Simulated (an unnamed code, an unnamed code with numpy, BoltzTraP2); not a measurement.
# Carriers in CsKF2 (invented, CuAu-ordered zincblende type), part 2 of 2

How do electrons and holes move in CsKF2 (invented, CuAu-ordered zincblende type)? Find the band edges, their curvature and the transport coefficients against doping.

unnamed code; DFT PBE, scalar-relativistic, plane waves, PAW.

So far, gap on the ground-state mesh (eV): step 2 (a first look on a coarse mesh) 4.42; step 3 (relaxing the structure) 4.54; step 5 (band mesh and path) 4.54; step 6 (curvature at the band edges) 4.54.

### 7. Transport from the interpolated bands (continued)

The density of states has structure finer than the step of the table below, so its rows give means over 0.25 eV, whole bins alone (the curve runs from -1.5 to 6.02 eV). Peaks (eV: height): -0.500: 58.3, -0.300: 35.3.

Density of states against energy, zero at the valence-band maximum; means over each step:

```tsv
energy (eV)	density of states (states/eV/cell)
-1.00	0
-0.75	4.60
-0.50	23.6
-0.25	18.6
0.00	1.20
0.25	0
0.50	0
0.75	0
1.00	0
1.25	0
1.50	0
1.75	0
2.00	0
2.25	0
2.50	0
2.75	0
3.00	0
3.25	0
3.50	0
3.75	0
4.00	0
4.25	0
4.50	0.0234
4.75	0.174
5.00	0.293
5.25	0.415
5.50	0.576
5.75	0.682
```

Settings: bands on 14×14×10 points, 1379 star functions (5 a point), sums on 81×81×55; no shift of the gap.

The thermal density-of-states mass of electrons, 0.57 mₑ, agrees with 0.56 mₑ from the curvature and the valley count.

### 8. BoltzTraP2

A public code on the same bands checks the own sums.

This step: DFT PBE, scalar-relativistic, plane waves, PAW; rigid bands, constant relaxation time (BoltzTraP2 26.3.1).

Run with:

```bash
$ btp2 -vv -n 2 interpolate -m 5 -e -0.15 -E 0.15 boltztrap.boltztrap
$ btp2 -vv -n 2 integrate interpolation.bt2 300:1000:300
```

It took 3.6 s on 2 threads of Arm Neoverse V2, shared host; peak memory 0.56 GiB; 3.9 s of CPU time.

Resolved: 1.6 or more steps of the interpolation mesh to the thermal or Fermi wavevector, and some 400 points in the thermal shell; interpolated between the rows of .condtens and .halltens to the stated doping; y agrees with x. Transport, by row:

```tsv
T (K)	doping (cm^-3, + holes)	mu - E_VBM (eV)	S x (uV/K)	S z (uV/K)	sigma/tau x (1/(Ω m s))	sigma/tau z (1/(Ω m s))	kappa_e/tau x (W/(m K s))	kappa_e/tau z (W/(m K s))	R_H xyz, B along z (cm³/C)	resolved by the mesh
300	-1.00e21	5.13	-22.7	-18.4	4.31e19	3.65e19	3.10e14	2.62e14	-0.00622	yes
300	-3.00e20	4.819	-36.9	-38.1	1.44e19	1.25e19	1.02e14	8.83e13	-0.0207	no
300	-1.00e20	4.676	-79	-75.2	4.87e18	4.44e18	3.37e13	2.94e13	-0.0634	no
300	-3.00e19	4.596	-146.4	-148.6	1.50e18	1.35e18	9.24e12	8.14e12	-0.21	no
300	-1.00e19	4.551	-227.9	-230	5.03e17	4.48e17	2.93e12	2.64e12	-0.629	no
300	-1.00e18	4.484	-419.7	-417.5	5.04e16	4.54e16	2.84e11	2.70e11	-6.31	no
300	1.00e18	0.1419	679.9	663.5	5.62e15	5.56e15	2.94e10	2.22e10	6.4	yes
300	1.00e19	0.0821	481.9	465.4	5.61e16	5.54e16	2.95e11	2.21e11	0.64	yes
300	3.00e19	0.053	388.1	371.5	1.68e17	1.65e17	8.84e11	6.61e11	0.213	yes
300	1.00e20	0.0194	287.4	270.1	5.51e17	5.38e17	2.95e12	2.16e12	0.0641	yes
300	3.00e20	-0.0157	200.7	181.1	1.59e18	1.52e18	8.79e12	6.14e12	0.0215	yes
600	-1.00e21	5.125	-37	-34.6	4.28e19	3.60e19	6.12e14	5.08e14	-0.00625	yes
600	-3.00e20	4.811	-75.3	-74.5	1.42e19	1.23e19	1.89e14	1.63e14	-0.0207	yes
600	-1.00e20	4.66	-138.1	-134.9	4.88e18	4.33e18	5.97e13	5.26e13	-0.0625	yes
600	-3.00e19	4.56	-225.9	-224	1.48e18	1.32e18	1.72e13	1.50e13	-0.209	yes
600	-1.00e19	4.492	-315.4	-314	4.95e17	4.43e17	5.61e12	4.90e12	-0.628	yes
600	-1.00e18	4.367	-511.4	-510	4.96e16	4.44e16	5.55e11	4.86e11	-6.28	yes
600	1.00e18	0.3534	783.4	741.3	3.73e15	2.91e15	3.06e10	1.35e10	7.67	yes
600	1.00e19	0.2342	585.2	543	3.72e16	2.90e16	3.06e11	1.36e11	0.767	yes
600	3.00e19	0.1771	490.8	448.5	1.11e17	8.66e16	9.16e11	4.06e11	0.256	yes
600	1.00e20	0.1139	388	345.2	3.68e17	2.84e17	3.03e12	1.34e12	0.077	yes
600	3.00e20	0.0543	296.1	251.7	1.07e18	8.10e17	8.89e12	3.88e12	0.0258	yes
600	1.00e21	-0.0166	200.8	151.6	3.27e18	2.28e18	2.75e13	1.17e13	0.0079	yes
900	-1.00e21	5.117	-54.7	-49.6	4.25e19	3.55e19	8.86e14	7.02e14	-0.00625	yes
900	-3.00e20	4.797	-107.5	-105.5	1.40e19	1.21e19	2.65e14	2.25e14	-0.0208	yes
900	-1.00e20	4.631	-181.2	-178.3	4.81e18	4.22e18	8.42e13	7.30e13	-0.0625	yes
900	-3.00e19	4.507	-276	-273.2	1.46e18	1.29e18	2.46e13	2.13e13	-0.209	yes
900	-1.00e19	4.413	-367.8	-365.2	4.87e17	4.32e17	8.11e12	7.03e12	-0.626	yes
900	-1.00e18	4.23	-564.9	-562.4	4.88e16	4.33e16	8.06e11	6.99e11	-6.27	yes
900	1.00e18	0.6026	845.1	800.6	2.34e15	1.48e15	2.15e10	1.07e10	9.95	yes
900	1.00e19	0.4239	646.7	602.2	2.34e16	1.48e16	2.15e11	1.07e11	0.995	yes
900	3.00e19	0.3386	552.1	507.6	7.00e16	4.42e16	6.44e11	3.19e11	0.332	yes
900	1.00e20	0.2447	448.8	404.2	2.32e17	1.46e17	2.14e12	1.06e12	0.0997	yes
900	3.00e20	0.1582	355.2	310.3	6.83e17	4.23e17	6.31e12	3.15e12	0.0334	yes
900	1.00e21	0.0602	255.1	209.2	2.15e18	1.26e18	2.00e13	1.02e13	0.0102	yes
```

Where its mesh resolves the carriers it lies within 4 µV/K of the own sums, in the mean over directions.

### 9. Outcome

| Property | Result |
| --- | --- |
| gap | 4.545 eV, indirect |
| valence-band maximum | M |
| conduction-band minimum | Γ |
| electron masses (mₑ) | 0.543, 0.543, 0.611 |
| hole masses (mₑ) | 4, 4.31, 4.31 |
| Seebeck coefficient at 300 K, n-type 1e19 cm⁻³ (x, y, z) | -229, -229, -228 µV/K |
| Seebeck coefficient at 300 K, p-type 1e19 cm⁻³ (x, y, z) | 483, 483, 468 µV/K |

In words: CsKF2 (invented, CuAu-ordered zincblende type) has an indirect gap of 4.54 eV at this level, from M to Γ, with conductivity masses of 0.56 mₑ (from the curvature) for electrons and 4.2 mₑ for holes. The conduction valley is nearly isotropic. At 1e20 cm⁻³ and 300 K the power factor over τ is larger for holes, by a factor of 1.6; equal relaxation times are assumed, which favours heavy bands. BoltzTraP2 and the finer own interpolation differ by 0 µV/K in the median over 30 shared points, 4 at most. Between 1e17 and 1e18 cm⁻³ the Seebeck coefficient of holes falls by 198 µV/K, the (k/e) ln 10 = 198 µV/K a decade of a non-degenerate gas. Holes this heavy tend to trap themselves as small polarons, for which band transport fails. Holes in wide-gap halides tend to trap themselves and hop, and such crystals are hard to dope, so the p-type rows are formal. Semilocal functionals usually give gaps that are too small, and light masses that are too light along with them. Spin–orbit coupling is left out, which can shift and split bands of the heavier elements. The structure was built on a prototype and is not known to exist; its stability against other structures was not tested. Heavy hole masses rest on level differences of a few meV, which the changing plane-wave count disturbs at this cutoff; they can be off by a quarter.

[Launcher and loader lines and one remark on files are left out of these logs.]

[Logs are printed without paths, hosts, clocks, repeated set-up lines and the standing remarks that a program may print on its own settings, such as how far it seeks lower states.]

[Hosts, paths, dates, database ids (printed as entryN), source tags and the programs' standing remarks are cut or masked in the printed files.]
